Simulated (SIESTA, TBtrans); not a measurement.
# Transport through 2 layers of CaO(001) between Ta(100) leads (relaxed at zero bias, lead layers held), first of a series

How does the conductance change along a series of junctions, the first being 2 layers of CaO(001) between Ta(100) leads (relaxed at zero bias, lead layers held)? The current runs along the third cell vector; the first and last atoms are layers of the leads.

Main program and level: SIESTA 5.4.2 and TBtrans 5.4.2; PBE, numerical atomic orbitals (DZP), PseudoDojo norm-conserving files converted to PSML; Green functions with half-infinite leads, in the first sound run; inputs show where later runs differ.

## 1. Starting point

The cell holds 16 atoms: 12 Ta, 2 O and 2 Ca. Its edges and angles: a = 3.320 Å, b = 3.320 Å, c = 25.100 Å, α = 90.0°, β = 90.0°, γ = 90.0°. Regions: left electrode layer, 4 atoms (4 Ta); scattering region, 8 atoms (4 Ta, 2 O and 2 Ca); right electrode layer, 4 atoms (4 Ta). The structure's axis is c.

Coordinates:

```cif
data_structure
_symmetry_space_group_name_H-M 'P 1'
_symmetry_Int_Tables_number 1
_cell_length_a 3.3200
_cell_length_b 3.3200
_cell_length_c 25.1000
_cell_angle_alpha 90.000
_cell_angle_beta 90.000
_cell_angle_gamma 90.000
_cell_volume 276.66
loop_
_atom_site_label
_atom_site_type_symbol
_atom_site_fract_x
_atom_site_fract_y
_atom_site_fract_z
_atom_site_occupancy
Ta1 Ta 0.00000 0.00000 0.03307 1
Ta2 Ta 0.50000 0.50000 0.09920 1
Ta3 Ta 0.00000 0.00000 0.16534 1
Ta4 Ta 0.50000 0.50000 0.23147 1
Ta5 Ta 0.00000 0.00000 0.29761 1
Ta6 Ta 0.50000 0.50000 0.36375 1
O7 O 0.50000 0.50000 0.45139 1
Ca8 Ca 0.00000 0.00000 0.45139 1
O9 O 0.00000 0.00000 0.54861 1
Ca10 Ca 0.50000 0.50000 0.54861 1
Ta11 Ta 0.00000 0.00000 0.63625 1
Ta12 Ta 0.50000 0.50000 0.70239 1
Ta13 Ta 0.00000 0.00000 0.76853 1
Ta14 Ta 0.50000 0.50000 0.83466 1
Ta15 Ta 0.00000 0.00000 0.90080 1
Ta16 Ta 0.50000 0.50000 0.96693 1
```

## 2. Relaxation with the leads held

The cell was put together by a script, and a conductance hangs on how the channel binds, so the channel relaxes first, in a cell of fixed length. The input lists the atoms that are held; the electrode layers are among them, since they must match the electrode run.

Input file RELAX.fdf:

```
SystemLabel RELAX
NumberOfAtoms 16
NumberOfSpecies 3
%block ChemicalSpeciesLabel
  1 73 Ta
  2 8 O
  3 20 Ca
%endblock ChemicalSpeciesLabel
LatticeConstant 1.0 Ang
%block LatticeVectors
  3.320000 0.000000 0.000000
  0.000000 3.320000 0.000000
  0.000000 0.000000 25.100000
%endblock LatticeVectors
AtomicCoordinatesFormat Ang
%block AtomicCoordinatesAndAtomicSpecies
  0.000000 0.000000 0.830000 1
  1.660000 1.660000 2.490000 1
  0.000000 0.000000 4.150000 1
  1.660000 1.660000 5.810000 1
  0.000000 0.000000 7.470000 1
  1.660000 1.660000 9.130000 1
  1.660000 1.660000 11.330000 2
  0.000000 0.000000 11.330000 3
  0.000000 0.000000 13.770000 2
  1.660000 1.660000 13.770000 3
  0.000000 0.000000 15.970000 1
  1.660000 1.660000 17.630000 1
  0.000000 0.000000 19.290000 1
  1.660000 1.660000 20.950000 1
  0.000000 0.000000 22.610000 1
  1.660000 1.660000 24.270000 1
%endblock AtomicCoordinatesAndAtomicSpecies
XC.Functional GGA
XC.Authors PBE
PAO.BasisSize DZP
PAO.EnergyShift 0.01 Ry
PAO.SplitNorm 0.15
Mesh.Cutoff 200 Ry
ElectronicTemperature 1200 K
Spin non-polarized
MaxSCFIterations 100
SCF.MustConverge false
SCF.DM.Tolerance 0.001
SCF.H.Tolerance 0.01 eV
SCF.Mixer.Method Pulay
SCF.Mixer.Weight 0.1
SCF.Mixer.History 8
WriteMullikenPop 1
%block kgrid.MonkhorstPack
  4 0 0 0.0
  0 4 0 0.0
  0 0 1 0.0
%endblock kgrid.MonkhorstPack
Diag.ParallelOverK true
MD.TypeOfRun Broyden
MD.Steps 14
MD.MaxForceTol 0.1 eV/Ang
MD.MaxDispl 0.15 Ang
Geometry.Must.Converge false
WriteForces true
WriteMDXmol true
%block Geometry.Constraints
  atom [1 -- 4]
  atom [13 -- 16]
%endblock Geometry.Constraints
```

Launch:

```sh
OMP_NUM_THREADS=1 mpirun -n 4 siesta RELAX.fdf > rlx0.out
```

The log of the run:

```text
[set-up: chosen lines alone; mixer, timer, moment and ruler lines and repeats of a warning are left out throughout]
                           *  WELCOME TO SIESTA  *
reinit: Reading from file RELAX.fdf
reinit: System Label: RELAX
Semicore shell(s) with  8 electrons included in the valence for Ta
Semicore shell(s) with  8 electrons included in the valence for Ca
%block PAO.Basis                 # Define Basis set
# WARNING: This information might be incomplete!
Ta                    5                    # Species label, number of l-shells
 n=5   0   1                         # n, l, Nzeta
   2.856
   1.000
 n=6   0   2                         # n, l, Nzeta
   6.776      5.012
   1.000      1.000
 n=5   1   1                         # n, l, Nzeta
   3.407
   1.000
 n=6   1   1                         # n, l, Nzeta
   6.776
   1.000
 n=5   2   2                         # n, l, Nzeta
   6.057      4.231
   1.000      1.000
O                     2                    # Species label, number of l-shells
 n=2   0   2                         # n, l, Nzeta
   3.532      2.299
   1.000      1.000
 n=2   1   2 P   1                   # n, l, Nzeta, Polarization, NzetaPol
   4.300      2.782
   1.000      1.000
Ca                    4                    # Species label, number of l-shells
 n=3   0   1                         # n, l, Nzeta
   3.189
   1.000
 n=4   0   2                         # n, l, Nzeta
   8.412      6.393
   1.000      1.000
 n=3   1   1                         # n, l, Nzeta
   3.626
   1.000
 n=4   1   1                         # n, l, Nzeta
   8.412
   1.000
%endblock PAO.Basis
siesta: System type = bulk
initatomlists: Number of atoms, orbitals, and projectors:     16   272   446
redata: Spin configuration                          = none
redata: Mesh Cutoff                                 =   200.0000 Ry
redata: Max. number of SCF Iter                     =      100
Total number of electrons:   188.000000
siesta: k-grid: Number of k-points = 11
  [ 1 -- 4 ]
  [ 13 -- 16 ]
                        Begin Broyden opt. move =      0
Attempting to read DM from file... Failed...
InitMesh: MESH = 30 x 30 x 216 = 194400
InitMesh: Mesh cutoff (required, used) =   200.000   204.674 Ry
[...]
iscf     Eharris(eV)        E_KS(eV)     FreeEng(eV)     dDmax    Ef(eV) dHmax(eV)
   scf:    1   -24161.122968   -24226.829405   -24227.215164  1.363526 -2.751209 27.673661
   scf:    2   -17957.560655   -22256.010630   -22256.462985  1.864316 -2.242217302.929685
   scf:    3   -24657.786136   -24214.961105   -24215.569247  1.352970 -2.942095 41.028128
   scf:    4   -24242.865024   -24231.255084   -24231.829902  0.160458 -2.969987 33.249035
   scf:    5   -24248.619921   -24252.624311   -24253.114249  0.248533 -3.147762  7.337550
   scf:    6   -24252.415616   -24254.431693   -24254.967873  0.084397 -3.354403  6.430539
   scf:    7   -24250.729409   -24254.700765   -24255.203538  0.104694 -3.401533  6.938659
   scf:    8   -24238.906476   -24251.777910   -24252.340892  0.145959 -3.495007 11.907226
   scf:    9   -24256.790132   -24255.922277   -24256.456118  0.097920 -3.474752  2.545405
   scf:   10   -24254.744368   -24255.716520   -24256.233055  0.049329 -3.462939  3.136597
   scf:   11   -24255.998700   -24256.053078   -24256.582844  0.030487 -3.476783  0.264330
   scf:   12   -24256.057251   -24256.055342   -24256.584702  0.004448 -3.479762  0.225974
[... 120 or more further cycles, with the geometry moves between them ...]
   scf:    2   224491.751636    58030.144198    58030.032105 51.108535 -9.087167**********
   scf:    3   -31749.132463   -24115.754116   -24116.333767 51.090429 -3.554171 82.212077
   scf:    4   -24293.041475   -24251.385694   -24251.823456  0.273329 -3.588076 14.638733
   scf:    5   -24254.434064   -24253.747250   -24254.174079  0.040107 -3.589034 10.768361
   scf:    6   -24257.597104   -24256.379122   -24256.786907  0.045326 -3.589851  4.026338
   scf:    7   -24255.731023   -24256.080749   -24256.493659  0.010943 -3.585695  5.449355
   scf:    8   -24255.540253   -24255.826022   -24256.244231  0.012324 -3.577636  6.467043
   scf:    9   -24257.034229   -24256.575928   -24256.983375  0.018556 -3.581500  2.837868
   scf:   10   -24256.675463   -24256.630085   -24257.038345  0.004678 -3.573797  2.386726
   scf:   11   -24256.783209   -24256.762892   -24257.165389  0.007885 -3.569799  0.127992
   scf:   12   -24256.763169   -24256.763831   -24257.165424  0.001521 -3.569978  0.136500
   scf:   13   -24256.763417   -24256.763817   -24257.165827  0.000931 -3.569603  0.008724
SCF Convergence by DM+H criterion
max |DM_out - DM_in|         :     0.0009314573
max |H_out - H_in|      (eV) :     0.0087239589
SCF cycle converged after 13 iterations
[...]
siesta: E_KS(eV) =           -24256.7638
[...]
Max    0.082225    constrained
[...]
outcoor: Relaxed atomic coordinates (Ang):
[...]
siesta: Final energy (eV):
siesta:  Band Struct. =   -5451.252451
siesta:       Kinetic =    6914.206045
siesta:       Hartree =    3963.396265
siesta:         Edftu =       0.000000
siesta:       Eso     =       0.000000
siesta:    Ext. field =       0.000000
siesta:         Exch. =   -5084.522965
siesta:         Corr. =    -374.821504
siesta:     Bulk bias =       0.000000
siesta:   Exch.-corr. =   -5459.344469
siesta:  Ion-electron =  -16330.724715
siesta:       Ion-ion =  -13344.296942
siesta:       Ekinion =       0.000000
siesta: D3 dispersion =       0.000000
siesta:         Total =  -24256.763817
siesta:         Fermi =      -3.569603
siesta: Atomic forces (eV/Ang):
siesta:      1    0.000000   -0.000000   -0.128070
siesta:      2   -0.000000    0.000000    0.116780
siesta:      3    0.000000    0.000000   -0.195135
siesta:      4    0.000000   -0.000000    0.054842
siesta:      5   -0.000000    0.000000   -0.073547
siesta:      6   -0.000000    0.000000    0.024245
siesta:      7    0.000000   -0.000000    0.079048
siesta:      8   -0.000000    0.000000   -0.008157
siesta:      9    0.000000   -0.000000   -0.082225
siesta:     10   -0.000000   -0.000000    0.008576
siesta:     11   -0.000000   -0.000000   -0.022230
siesta:     12   -0.000000   -0.000000    0.072501
siesta:     13   -0.000000    0.000000   -0.055655
siesta:     14    0.000000    0.000000    0.194744
siesta:     15    0.000000    0.000000   -0.116540
siesta:     16    0.000000    0.000000    0.129385
siesta: ----------------------------------------
siesta:    Tot   -0.000000   -0.000000   -0.001437
[...]
WARNING: BASIS_ENTHALPY and BASIS_HARRIS_ENTHALPY files are deprecated. They will be removed in future releases.
[...]
Mulliken Atomic Populations:
Atom #   charge [q] valence [e]  Species
     1     0.003671   12.996329  Ta
     2    -0.000884   13.000884  Ta
     3    -0.016166   13.016166  Ta
     4     0.023199   12.976801  Ta
     5    -0.077821   13.077821  Ta
     6    -0.013004   13.013004  Ta
     7    -0.879984    6.879984  O
     8     0.961316    9.038684  Ca
     9    -0.880028    6.880028  O
    10     0.961332    9.038668  Ca
    11    -0.013777   13.013777  Ta
    12    -0.077565   13.077565  Ta
    13     0.023311   12.976689  Ta
    14    -0.016135   13.016135  Ta
    15    -0.001029   13.001029  Ta
    16     0.003564   12.996436  Ta
--------------------
 Total    -0.000000
[...]
Job completed
Job completed
```

The job ended after 3.1 min (4 MPI ranks of Intel Xeon 6975P-C (Granite Rapids), shared host; peak memory 1 GiB).

Relaxation path:

```tsv
step	energy less that of the first step (eV)
1	0.0000
2	-0.3080
3	-0.6111
4	-0.6548
5	-0.6805
6	-0.7082
7	-0.6901
```

The atoms that moved most (Å):

```tsv
atom	dx	dy	dz	length
Ta6	0.000	0.000	-0.213	0.213
Ta11	0.000	0.000	0.213	0.213
Ca10	0.000	0.000	0.110	0.110
Ca8	0.000	0.000	-0.109	0.109
O7	0.000	0.000	-0.056	0.056
O9	0.000	0.000	0.056	0.056
Ta5	0.000	0.000	0.031	0.031
Ta12	0.000	0.000	-0.031	0.031
```

Final coordinates:

```xyz
16
Lattice="3.3200 0.0000 0.0000 0.0000 3.3200 0.0000 0.0000 0.0000 25.1000" Properties=species:S:1:pos:R:3 pbc="T T T"
Ta    0.0000    0.0000    0.8300
Ta    1.6600    1.6600    2.4900
Ta    0.0000    0.0000    4.1500
Ta    1.6600    1.6600    5.8100
Ta    0.0000    0.0000    7.5012
Ta    1.6600    1.6600    8.9170
O     1.6600    1.6600   11.2738
Ca    0.0000    0.0000   11.2206
O     0.0000    0.0000   13.8257
Ca    1.6600    1.6600   13.8796
Ta    0.0000    0.0000   16.1827
Ta    1.6600    1.6600   17.5989
Ta    0.0000    0.0000   19.2900
Ta    1.6600    1.6600   20.9500
Ta    0.0000    0.0000   22.6100
Ta    1.6600    1.6600   24.2700
```

Numbers from this step:

```
free energy                            : -24257.1658 eV
Fermi energy                           : -3.570 eV
orbitals                               : 272
largest force component on a free atom : 0.08223 eV/Å
geometry steps                         : 8
```

The path lists 7 of the run's 8 geometries; the energy of the last one is missing from the table. From the first geometry to the last the energy changes by -0.706 eV.

## 3. One principal layer of the lead

This step: PBE, numerical atomic orbitals (DZP), PseudoDojo norm-conserving files converted to PSML; periodic bulk run (SIESTA 5.4.2).

System of this step: principal layer of the lead. The cell holds 4 atoms: 4 Ta. Cell: a = 3.320 Å, b = 3.320 Å, c = 6.640 Å, α = 90.0°, β = 90.0°, γ = 90.0°. The structure's axis is c.

The half-infinite leads enter through self-energies, which come from the Hamiltonian of one bulk principal layer. This run also gives the lead's Fermi level, to which the junction is matched.

Input file ELEC.fdf:

```
SystemLabel ELEC
NumberOfAtoms 4
NumberOfSpecies 3
%block ChemicalSpeciesLabel
  1 73 Ta
  2 8 O
  3 20 Ca
%endblock ChemicalSpeciesLabel
LatticeConstant 1.0 Ang
%block LatticeVectors
  3.320000 0.000000 0.000000
  0.000000 3.320000 0.000000
  0.000000 0.000000 6.640000
%endblock LatticeVectors
AtomicCoordinatesFormat Ang
%block AtomicCoordinatesAndAtomicSpecies
  0.000000 0.000000 0.830000 1
  1.660000 1.660000 2.490000 1
  0.000000 0.000000 4.150000 1
  1.660000 1.660000 5.810000 1
%endblock AtomicCoordinatesAndAtomicSpecies
XC.Functional GGA
XC.Authors PBE
PAO.BasisSize DZP
PAO.EnergyShift 0.01 Ry
PAO.SplitNorm 0.15
Mesh.Cutoff 300 Ry
ElectronicTemperature 300 K
Spin non-polarized
MaxSCFIterations 200
SCF.MustConverge true
SCF.DM.Tolerance 0.0001
SCF.H.Tolerance 0.001 eV
SCF.Mixer.Method Pulay
SCF.Mixer.Weight 0.05
SCF.Mixer.History 10
WriteMullikenPop 1
%block kgrid.MonkhorstPack
  8 0 0 0.0
  0 8 0 0.0
  0 0 14 0.0
%endblock kgrid.MonkhorstPack
Diag.ParallelOverK true
TS.HS.Save true
TS.DE.Save true
```

Launch:

```sh
OMP_NUM_THREADS=1 mpirun -n 4 siesta ELEC.fdf > s0.lead.out
```

The log of the run:

```text
[set-up: chosen lines alone; mixer, timer, moment and ruler lines and repeats of a warning are left out throughout]
                           *  WELCOME TO SIESTA  *
reinit: Reading from file ELEC.fdf
reinit: System Label: ELEC
Semicore shell(s) with  8 electrons included in the valence for Ta
Semicore shell(s) with  8 electrons included in the valence for Ca
%block PAO.Basis                 # Define Basis set
# WARNING: This information might be incomplete!
Ta                    5                    # Species label, number of l-shells
 n=5   0   1                         # n, l, Nzeta
   2.856
   1.000
 n=6   0   2                         # n, l, Nzeta
   6.776      5.012
   1.000      1.000
 n=5   1   1                         # n, l, Nzeta
   3.407
   1.000
 n=6   1   1                         # n, l, Nzeta
   6.776
   1.000
 n=5   2   2                         # n, l, Nzeta
   6.057      4.231
   1.000      1.000
O                     2                    # Species label, number of l-shells
 n=2   0   2                         # n, l, Nzeta
   3.532      2.299
   1.000      1.000
 n=2   1   2 P   1                   # n, l, Nzeta, Polarization, NzetaPol
   4.300      2.782
   1.000      1.000
Ca                    4                    # Species label, number of l-shells
 n=3   0   1                         # n, l, Nzeta
   3.189
   1.000
 n=4   0   2                         # n, l, Nzeta
   8.412      6.393
   1.000      1.000
 n=3   1   1                         # n, l, Nzeta
   3.626
   1.000
 n=4   1   1                         # n, l, Nzeta
   8.412
   1.000
%endblock PAO.Basis
siesta: System type = bulk
initatomlists: Number of atoms, orbitals, and projectors:      4    76   128
redata: Spin configuration                          = none
redata: Mesh Cutoff                                 =   300.0000 Ry
redata: Max. number of SCF Iter                     =      200
Total number of electrons:    52.000000
siesta: k-grid: Number of k-points = 488
Attempting to read DM from file... Failed...
InitMesh: MESH = 36 x 36 x 72 = 93312
InitMesh: Mesh cutoff (required, used) =   300.000   324.961 Ry
[...]
iscf     Eharris(eV)        E_KS(eV)     FreeEng(eV)     dDmax    Ef(eV) dHmax(eV)
   scf:    1    -7079.882229    -7080.986430    -7080.995951  0.721360 -2.813639  5.249567
   scf:    2    -7081.614792    -7081.302763    -7081.312344  0.018899 -2.862036  4.854755
   scf:    3    -7084.345432    -7083.163192    -7083.175221  0.196154 -3.539033  0.037239
   scf:    4    -7083.164395    -7083.163971    -7083.176014  0.003818 -3.524208  0.073413
   scf:    5    -7083.165109    -7083.164562    -7083.176631  0.010390 -3.538685  0.011110
   scf:    6    -7083.164573    -7083.164568    -7083.176637  0.000229 -3.539358  0.008370
   scf:    7    -7083.164569    -7083.164569    -7083.176640  0.001043 -3.542762  0.001549
mix: Pulay -- inversion failed, > SVD [rank/size] 3 / 6
   scf:    8    -7083.164570    -7083.164570    -7083.176641  0.000106 -3.542356  0.000254
   scf:    9    -7083.164570    -7083.164570    -7083.176641  0.000009 -3.542322  0.000135
SCF Convergence by DM+H criterion
max |DM_out - DM_in|         :     0.0000092796
max |H_out - H_in|      (eV) :     0.0001351806
SCF cycle converged after 9 iterations
[...]
siesta: E_KS(eV) =            -7083.1646
[...]
Max    0.000000    constrained
[...]
siesta: Final energy (eV):
siesta:  Band Struct. =   -1572.855930
siesta:       Kinetic =    1859.616720
siesta:       Hartree =     801.902643
siesta:         Edftu =       0.000000
siesta:       Eso     =       0.000000
siesta:    Ext. field =       0.000000
siesta:         Exch. =   -1497.572097
siesta:         Corr. =    -111.235603
siesta:     Bulk bias =       0.000000
siesta:   Exch.-corr. =   -1608.807699
siesta:  Ion-electron =   -3929.164746
siesta:       Ion-ion =   -4206.711487
siesta:       Ekinion =       0.000000
siesta: D3 dispersion =       0.000000
siesta:         Total =   -7083.164570
siesta:         Fermi =      -3.542322
[...]
WARNING: BASIS_ENTHALPY and BASIS_HARRIS_ENTHALPY files are deprecated. They will be removed in future releases.
[...]
Mulliken Atomic Populations:
Atom #   charge [q] valence [e]  Species
     1    -0.000000   13.000000  Ta
     2    -0.000000   13.000000  Ta
     3     0.000000   13.000000  Ta
     4     0.000000   13.000000  Ta
--------------------
 Total     0.000000
[...]
Job completed
Job completed
```

Run time: 19 s. Hardware: 4 MPI ranks; peak memory 0.8 GiB.

This step gave:

| Property | Result |
| --- | --- |
| free energy | -7083.1766 eV |
| Fermi energy | -3.542 eV |
| orbitals | 76 |
| largest coupling past the next principal layer | 0 eV |

SIESTA lists orbital radii in bohr. The longest on the lead's atoms, 6.78 bohr, is 3.59 Å, so two such orbitals overlap up to 7.17 Å; the nearest atoms of layers two apart are 8.63 Å apart. The projectors of the pseudopotentials let the Hamiltonian reach a little farther than the overlap.

The open system couples each principal layer to its neighbours alone. The stored Hamiltonian has no element past the next layer.

(Continued in part 2 of 3.)

[Logs are printed without paths, hosts, clocks, repeated set-up lines and the standing remarks that a program may print on its own settings, such as how far it seeks lower states.]

[Hosts, paths, dates, database ids (printed as entryN), source tags and the programs' standing remarks are cut or masked in the printed files.]

[The hand estimate by Mott's formula is printed only where it lies within 25 % of the full integral.]
